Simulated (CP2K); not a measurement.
## Near-edge X-ray absorption of methoxypyrazine by TDDFT

Wanted: line positions and strengths at the C K edge of methoxypyrazine.

Main program and level: CP2K 2026.2; linear-response TDDFT with core-valence separation, all-electron GAPW.

Report form: the programs' logs are mostly left out.

## (1) Starting point

Bond lengths: C1–O2 1.424 Å, O2–C3 1.379 Å, C3–C4 1.389 Å, C4–N5 1.357 Å, N5–C6 1.352 Å, C6–C7 1.386 Å, C3–N8 1.353 Å, C7–N8 1.354 Å, C1–H9 1.096 Å, C1–H10 1.094 Å, C1–H11 1.096 Å, C4–H12 1.084 Å, C6–H13 1.084 Å, C7–H14 1.084 Å. Angles: C1–O2–C3 113.0°, O2–C1–H9 111.3°, O2–C1–H10 107.7°, O2–C1–H11 111.3°, H9–C1–H10 107.7°, H9–C1–H11 111.1°, H10–C1–H11 107.7°, O2–C3–C4 117.4°, O2–C3–N8 120.4°, C4–C3–N8 122.1°, C3–C4–N5 122.8°, C3–C4–H12 121.2°, N5–C4–H12 116.0°, C4–N5–C6 114.9°.

## (2) Relaxing the start structure

The start structure is a rough guess, built from the bonding pattern.

run.inp reads:

```
&GLOBAL
  PROJECT mol
  RUN_TYPE GEO_OPT
  PRINT_LEVEL LOW
  PREFERRED_DIAG_LIBRARY SCALAPACK
&END GLOBAL
&MOTION
  &GEO_OPT
    OPTIMIZER BFGS
    MAX_ITER 60
    MAX_FORCE 6.0E-4
    MAX_DR 6.0E-3
    RMS_DR 3.0E-3
  &END GEO_OPT
&END MOTION
&FORCE_EVAL
  &DFT
    BASIS_SET_FILE_NAME BASIS_MOLOPT_UZH
    POTENTIAL_FILE_NAME POTENTIAL_UZH
    CHARGE 0
    &MGRID
      CUTOFF 320
      REL_CUTOFF 40
    &END MGRID
    &SCF
      EPS_SCF 1.0E-6
      MAX_SCF 60
    &END SCF
    &XC
      &XC_FUNCTIONAL PBE
      &END XC_FUNCTIONAL
    &END XC
  &END DFT
  &SUBSYS
    &CELL
      ABC 14 14 14
      PERIODIC XYZ
    &END CELL
    &TOPOLOGY
      &CENTER_COORDINATES
      &END CENTER_COORDINATES
    &END TOPOLOGY
    &COORD
      C    -2.421300    0.447600   -0.072500
      O    -1.599200   -0.705300   -0.222600
      C    -0.254900   -0.428200   -0.090600
      C     0.633000   -1.488300   -0.220400
      N     1.976800   -1.338000   -0.110600
      C     2.389800   -0.074700    0.135700
      C     1.504600    0.984300    0.265500
      N     0.163800    0.834400    0.155900
      H    -2.318700    0.881200    0.928300
      H    -3.462300    0.131900   -0.192400
      H    -2.208100    1.191300   -0.848300
      H     0.281200   -2.494100   -0.417900
      H     3.460700    0.066800    0.227000
      H     1.854700    1.991100    0.463000
    &END COORD
    &KIND C
      BASIS_SET TZV2P-MOLOPT-PBE-GTH-q4
      POTENTIAL GTH-PBE-q4
    &END KIND
    &KIND O
      BASIS_SET TZV2P-MOLOPT-PBE-GTH-q6
      POTENTIAL GTH-PBE-q6
    &END KIND
    &KIND N
      BASIS_SET TZV2P-MOLOPT-PBE-GTH-q5
      POTENTIAL GTH-PBE-q5
    &END KIND
    &KIND H
      BASIS_SET TZV2P-MOLOPT-PBE-GTH-q1
      POTENTIAL GTH-PBE-q1
    &END KIND
  &END SUBSYS
&END FORCE_EVAL
```

Run with:

```console
OMP_NUM_THREADS=2 cp2k.psmp -i run.inp -o run.out
```

Run time: 8.1 min. Hardware: 2 threads of Arm Neoverse V2, shared host; peak memory 1.5 GiB.

The optimisation converged. Bond lengths (Å): C1–O2 1.448, O2–C3 1.354, C3–C4 1.415, C3–N8 1.331, C4–N5 1.329, N5–C6 1.352, C6–C7 1.390, C7–N8 1.349, C–H 1.091 to 1.098.

## (3) C K edge, PBEh(45%), aug-cc-pVDZ

One atom of each bonding pattern is excited: C1 (bonded to O and 3 H), C3 (bonded to C, N and O), C4 (bonded to C, N and H), C6 (bonded to C, N and H) and C7 (bonded to C, N and H).

run.inp reads:

```
&GLOBAL
  PROJECT mol
  RUN_TYPE ENERGY
  PRINT_LEVEL LOW
  PREFERRED_DIAG_LIBRARY SCALAPACK
&END GLOBAL
&FORCE_EVAL
  &DFT
    BASIS_SET_FILE_NAME EMSL_BASIS_SETS
    POTENTIAL_FILE_NAME POTENTIAL
    AUTO_BASIS RI_XAS MEDIUM
    CHARGE 0
    &MGRID
      CUTOFF 300
      REL_CUTOFF 50
      NGRIDS 5
    &END MGRID
    &QS
      METHOD GAPW
    &END QS
    &POISSON
      PERIODIC NONE
      PSOLVER WAVELET
    &END POISSON
    &SCF
      SCF_GUESS ATOMIC
      EPS_SCF 1.0E-07
      MAX_SCF 60
    &END SCF
    &XC
      &XC_FUNCTIONAL
        &HYB_GGA_XC_PBEH
          _BETA 0.45
        &END HYB_GGA_XC_PBEH
      &END XC_FUNCTIONAL
      &HF
        FRACTION 0.45
        &MEMORY
          MAX_MEMORY 4800
        &END MEMORY
      &END HF
    &END XC
    &XAS_TDP
      &DONOR_STATES
        DEFINE_EXCITED BY_INDEX
        ATOM_LIST 1 3 4 6 7
        STATE_TYPES 1s 1s 1s 1s 1s
        N_SEARCH 8
        LOCALIZE
      &END DONOR_STATES
      TAMM_DANCOFF T
      N_EXCITED 30
      GRID C 150 200
      &KERNEL
        RI_REGION 3
        &XC_FUNCTIONAL
          &HYB_GGA_XC_PBEH
            _BETA 0.45
          &END HYB_GGA_XC_PBEH
        &END XC_FUNCTIONAL
        &EXACT_EXCHANGE
          FRACTION 0.45
        &END EXACT_EXCHANGE
      &END KERNEL
    &END XAS_TDP
    &LOCALIZE
    &END LOCALIZE
  &END DFT
  &SUBSYS
    &CELL
      ABC 15 15 15
      PERIODIC NONE
    &END CELL
    &TOPOLOGY
      &CENTER_COORDINATES
      &END CENTER_COORDINATES
    &END TOPOLOGY
    &COORD
      C    -2.454680    0.478115   -0.048009
      O    -1.568406   -0.654984   -0.210721
      C    -0.243215   -0.404265   -0.091269
      C     0.632477   -1.507533   -0.222237
      N     1.948984   -1.355866   -0.119288
      C     2.398610   -0.102285    0.116076
      C     1.527935    0.974280    0.242458
      N     0.189784    0.833276    0.139748
      H    -2.333373    0.924307    0.947475
      H    -3.460804    0.066985   -0.170626
      H    -2.249750    1.242904   -0.808124
      H     0.236817   -2.507742   -0.410231
      H     3.477887    0.028332    0.203147
      H     1.897733    1.984476    0.431601
    &END COORD
    &KIND C
      BASIS_SET aug-cc-pVDZ
      POTENTIAL ALL
    &END KIND
    &KIND O
      BASIS_SET aug-cc-pVDZ
      POTENTIAL ALL
    &END KIND
    &KIND N
      BASIS_SET aug-cc-pVDZ
      POTENTIAL ALL
    &END KIND
    &KIND H
      BASIS_SET aug-cc-pVDZ
      POTENTIAL ALL
    &END KIND
  &END SUBSYS
&END FORCE_EVAL
```

Wall time 2.2 min (2 threads); peak memory 3.3 GiB; 3.9 min of CPU time.

238 basis functions. The leading line of an atom is its first one with 35 % of the strongest within 2.5 eV of its lowest line over the strength cut. The first lines with a strength over 0.0015, states within 0.01 eV together:

```tsv
atom	energy (eV)	states	strength, one atom
C1 (bonded to O and 3 H)	284.95	1	0.0437
	285.70	1	0.0049
	286.10	1	0.0239
	286.24	1	0.0182
	286.87	1	0.0043
	287.04	1	0.0044
	287.82	1	0.0107
C3 (bonded to C, N and O)	283.35	1	0.0602
	284.93	1	0.0052
	287.93	1	0.0111
	288.24	1	0.0069
	289.23	1	0.0027
	289.40	1	0.0037
	289.97	1	0.0150
C4 (bonded to C, N and H)	281.50	1	0.0472
	283.92	1	0.0051
	285.56	1	0.0104
	286.29	1	0.0054
	286.83	1	0.0025
	286.89	1	0.0033
	287.05	1	0.0016
C6 (bonded to C, N and H)	281.95	1	0.0508
	282.98	1	0.0029
	285.11	1	0.0114
	286.11	1	0.0029
	286.60	1	0.0023
	286.87	1	0.0016
	287.30	1	0.0021
C7 (bonded to C, N and H)	281.66	1	0.0537
	283.91	1	0.0030
	285.37	1	0.0126
	286.39	1	0.0027
	286.81	1	0.0029
	287.67	1	0.0019
	287.79	1	0.0073
```

On this uncorrected scale the thresholds (GW2X ionisation energy less its shift, from the run below) lie at C1 287.4, C3 288.9, C4 287.3, C6 287.0 and C7 287.4 eV; lines above them are discretised continuum.

Broadened with Gaussians of full width 0.5 eV, alike atoms added (oscillator strength per eV; rows of zeros left out):

```tsv
E (eV)	sum	C1	C3	C4
281.00	0.006	0.000	0.000	0.006
281.25	0.061	0.000	0.000	0.044
281.50	0.175	0.000	0.000	0.089
281.75	0.197	0.000	0.000	0.044
282.00	0.126	0.000	0.000	0.006
282.25	0.038	0.000	0.000	0.000
282.50	0.004	0.000	0.000	0.000
282.75	0.005	0.000	0.002	0.000
283.00	0.035	0.000	0.030	0.000
283.25	0.104	0.000	0.102	0.000
283.50	0.090	0.000	0.088	0.001
283.75	0.030	0.000	0.019	0.007
284.00	0.015	0.000	0.001	0.009
284.25	0.005	0.000	0.000	0.003
284.50	0.011	0.009	0.001	0.000
284.75	0.066	0.054	0.007	0.000
285.00	0.116	0.082	0.009	0.001
285.25	0.080	0.032	0.003	0.007
285.50	0.053	0.010	0.000	0.019
285.75	0.043	0.023	0.000	0.014
286.00	0.075	0.062	0.000	0.006
286.25	0.090	0.069	0.000	0.010
286.50	0.050	0.026	0.000	0.009
286.75	0.041	0.012	0.000	0.012
287.00	0.042	0.015	0.000	0.012
287.25	0.031	0.008	0.002	0.005
287.50	0.045	0.010	0.004	0.003
287.75	0.087	0.030	0.016	0.005
288.00	0.114	0.041	0.028	0.021
288.25	0.114	0.039	0.022	0.038
288.50	0.098	0.047	0.011	0.023
288.75	0.077	0.036	0.005	0.008
289.00	0.059	0.014	0.006	0.009
289.25	0.058	0.010	0.011	0.012
289.50	0.061	0.007	0.012	0.010
289.75	0.076	0.003	0.021	0.009
290.00	0.088	0.002	0.038	0.013
290.25	0.083	0.005	0.037	0.022
290.50	0.066	0.005	0.027	0.018
```

## (4) GW2X correction, C K edge

Changed: GW2X switched on. The orbitals of the earlier run with this functional and basis are copied in, so most of the SCF is skipped.

Changes to run.inp since step 3:

```diff
@@ -25,3 +25,3 @@
     &SCF
-      SCF_GUESS ATOMIC
+      SCF_GUESS RESTART
       EPS_SCF 1.0E-07
@@ -64,2 +64,4 @@
       &END KERNEL
+      &GW2X
+      &END GW2X
     &END XAS_TDP
```

The job ended after 54 s (2 threads; peak memory 3.5 GiB).

The closing ENERGY line (-376.601 Ha) differs from the SCF total energy (-378.488 Ha); it is printed after the GW2X step and isn't used here.

Against PBEh(45%) in aug-cc-pVDZ, the leading lines move by +6.63 eV (C1, to 291.58), +5.48 eV (C3, to 288.83), +5.60 eV (C4, to 287.10), +5.62 eV (C6, to 287.57) and +5.64 eV (C7, to 287.30).

```tsv
atom	GW2X shift (eV)	core ionisation energy (eV)	leading line (eV)	term value (eV)
C1	6.63	294.06	291.58	2.48
C3	5.48	294.40	288.83	5.57
C4	5.60	292.87	287.10	5.77
C6	5.62	292.65	287.57	5.08
C7	5.64	293.02	287.30	5.72
```

## (5) Another functional, C K edge

Changed: functional from PBEh(45%) to BHandHLYP.

Changes to run.inp since step 3:

```diff
@@ -31,8 +31,7 @@
       &XC_FUNCTIONAL
-        &HYB_GGA_XC_PBEH
-          _BETA 0.45
-        &END HYB_GGA_XC_PBEH
+        &HYB_GGA_XC_BHANDHLYP
+        &END HYB_GGA_XC_BHANDHLYP
       &END XC_FUNCTIONAL
       &HF
-        FRACTION 0.45
+        FRACTION 0.5
         &MEMORY
@@ -56,8 +55,7 @@
         &XC_FUNCTIONAL
-          &HYB_GGA_XC_PBEH
-            _BETA 0.45
-          &END HYB_GGA_XC_PBEH
+          &HYB_GGA_XC_BHANDHLYP
+          &END HYB_GGA_XC_BHANDHLYP
         &END XC_FUNCTIONAL
         &EXACT_EXCHANGE
-          FRACTION 0.45
+          FRACTION 0.5
         &END EXACT_EXCHANGE
```

The job ended after 2.2 min (2 threads; peak memory 3.3 GiB).

Against PBEh(45%) in aug-cc-pVDZ, the leading lines move by -0.15 eV (C1, to 284.80), +2.06 eV (C3, to 285.41), +2.06 eV (C6, to 284.01) and +1.97 eV (C7, to 283.63); the strength of C1's goes from 0.0437 to 0.0114, so the two may not be the same state. For C4 the rule picks another line of the list in the two runs, so no shift is given. The next line of C1 over the strength cut lies 1.41 eV higher, against 0.75.

## (6) GW2X on another functional, C K edge

Changed: functional from PBEh(45%) to BHandHLYP and GW2X switched on. The orbitals of the earlier run with this functional and basis are copied in, so most of the SCF is skipped.

Changes to run.inp since step 3:

```diff
@@ -25,3 +25,3 @@
     &SCF
-      SCF_GUESS ATOMIC
+      SCF_GUESS RESTART
       EPS_SCF 1.0E-07
@@ -31,8 +31,7 @@
       &XC_FUNCTIONAL
-        &HYB_GGA_XC_PBEH
-          _BETA 0.45
-        &END HYB_GGA_XC_PBEH
+        &HYB_GGA_XC_BHANDHLYP
+        &END HYB_GGA_XC_BHANDHLYP
       &END XC_FUNCTIONAL
       &HF
-        FRACTION 0.45
+        FRACTION 0.5
         &MEMORY
@@ -56,10 +55,11 @@
         &XC_FUNCTIONAL
-          &HYB_GGA_XC_PBEH
-            _BETA 0.45
-          &END HYB_GGA_XC_PBEH
+          &HYB_GGA_XC_BHANDHLYP
+          &END HYB_GGA_XC_BHANDHLYP
         &END XC_FUNCTIONAL
         &EXACT_EXCHANGE
-          FRACTION 0.45
+          FRACTION 0.5
         &END EXACT_EXCHANGE
       &END KERNEL
+      &GW2X
+      &END GW2X
     &END XAS_TDP
```

Elapsed: 54 s, on 2 threads; peak memory 3.6 GiB; 97 s of CPU time.

The closing ENERGY line (-376.601 Ha) differs from the SCF total energy (-378.674 Ha); it is printed after the GW2X step and isn't used here.

Against PBEh(45%) in aug-cc-pVDZ, the leading lines move by +4.04 eV (C1, to 288.99), +5.13 eV (C3, to 288.48), +5.25 eV (C6, to 287.20) and +5.19 eV (C7, to 286.85). For C4 the rule picks another line of the list in the two runs, so no shift is given. The next line of C1 over the strength cut lies 1.41 eV higher, against 0.75.

```tsv
atom	GW2X shift (eV)	core ionisation energy (eV)	leading line (eV)	term value (eV)
C1	4.18	294.11	288.99	5.12
C3	3.07	294.48	288.48	6.00
C4	3.18	292.92	287.98	4.94
C6	3.20	292.70	287.20	5.50
C7	3.21	293.07	286.85	6.22
```

## (7) Another basis, C K edge

Changed: basis from aug-cc-pVDZ to 6-31G*.

Changes to run.inp since step 3:

```diff
@@ -94,3 +94,3 @@
     &KIND C
-      BASIS_SET aug-cc-pVDZ
+      BASIS_SET 6-31G*
       POTENTIAL ALL
@@ -98,3 +98,3 @@
     &KIND O
-      BASIS_SET aug-cc-pVDZ
+      BASIS_SET 6-31G*
       POTENTIAL ALL
@@ -102,3 +102,3 @@
     &KIND N
-      BASIS_SET aug-cc-pVDZ
+      BASIS_SET 6-31G*
       POTENTIAL ALL
@@ -106,3 +106,3 @@
     &KIND H
-      BASIS_SET aug-cc-pVDZ
+      BASIS_SET 6-31G*
       POTENTIAL ALL
```

The job ended after 55 s (2 threads; peak memory 1.8 GiB).

Against PBEh(45%) in aug-cc-pVDZ, the leading lines move by +0.19 eV (C1, to 285.14), +0.07 eV (C3, to 283.42), +0.01 eV (C4, to 281.51), -0.01 eV (C6, to 281.94) and 0.00 eV (C7, to 281.66); the strength of C1's goes from 0.0437 to 0.0572. The next line of C1 over the strength cut lies 0.59 eV higher, against 0.75.

```tsv
atom	energy (eV)	states	strength, one atom
C1 (bonded to O and 3 H)	285.14	1	0.0572
	285.73	1	0.0036
	287.06	1	0.0479
	287.44	1	0.0479
C3 (bonded to C, N and O)	283.42	1	0.0600
	285.04	1	0.0048
	288.68	1	0.0361
	290.18	1	0.0112
C4 (bonded to C, N and H)	281.51	1	0.0469
	283.92	1	0.0050
	287.02	1	0.0335
	288.58	1	0.0034
C6 (bonded to C, N and H)	281.94	1	0.0504
	283.03	1	0.0025
	286.64	1	0.0325
	288.55	1	0.0110
C7 (bonded to C, N and H)	281.66	1	0.0534
	283.96	1	0.0028
	286.84	1	0.0339
	288.79	1	0.0135
```

## (8) Full TDDFT, C K edge

Changed: the Tamm–Dancoff approximation dropped. The orbitals of the earlier run with this functional and basis are copied in, so most of the SCF is skipped.

Changes to run.inp since step 3:

```diff
@@ -25,3 +25,3 @@
     &SCF
-      SCF_GUESS ATOMIC
+      SCF_GUESS RESTART
       EPS_SCF 1.0E-07
@@ -50,3 +50,3 @@
       &END DONOR_STATES
-      TAMM_DANCOFF T
+      TAMM_DANCOFF F
       N_EXCITED 30
```

It took 50 s on 2 threads; peak memory 3.3 GiB.

Against PBEh(45%) in aug-cc-pVDZ, the leading lines stay where they were.

## (9) The C K edge level by level

```tsv
level	exact exchange (%)	C1 (eV)	C3 (eV)	C4 (eV)	C6 (eV)	C7 (eV)
PBEh(45%)	45	284.95	283.35	281.50	281.95	281.66
BHandHLYP	50	284.80	285.41	284.80*	284.01	283.63
PBEh(45%) + GW2X	45	291.58	288.83	287.10	287.57	287.30
BHandHLYP + GW2X	50	288.99	288.48	287.98*	287.20	286.85
```

Leading lines; a star marks one with a weaker line over the strength cut below it.

## (10) What came out

```yaml
c_1s_ionisation_energy_pbeh_45_gw2x: C1 294.06, C3 294.40, C4 292.87, C6 292.65 and C7 293.02 eV
c_k_edge_leading_lines_pbeh_45_gw2x: C1 291.58 eV, C3 288.83 eV, C4 287.10 eV, C6 287.57 eV and C7 287.30 eV
```

At the C K edge the leading line of C1 moves from 284.9 eV (PBEh(45%)) to 284.8 eV (BHandHLYP); with GW2X it lies at 291.6 eV (PBEh(45%)) and 289.0 eV (BHandHLYP). At PBEh(45%) + GW2X the leading lines run from C4 (bonded to C, N and H) to C1 (bonded to O and 3 H) over 4.48 eV. Lines are vertical, at one geometry, with no vibrational structure. GW2X ionisation energies and lines can be off by 1 to 2 eV either way, and a good line position may hide errors that cancel. These values hold no scalar relativity, about 0.1 eV for C 1s. Rydberg lines, and the discretised continuum above threshold, depend on the basis and the box.

[Logs are printed without paths, hosts, clocks, repeated set-up lines and the standing remarks that a program may print on its own settings, such as how far it seeks lower states.]

[Hosts, paths, dates, database ids (printed as entryN), source tags and the programs' standing remarks are cut or masked in the printed files.]
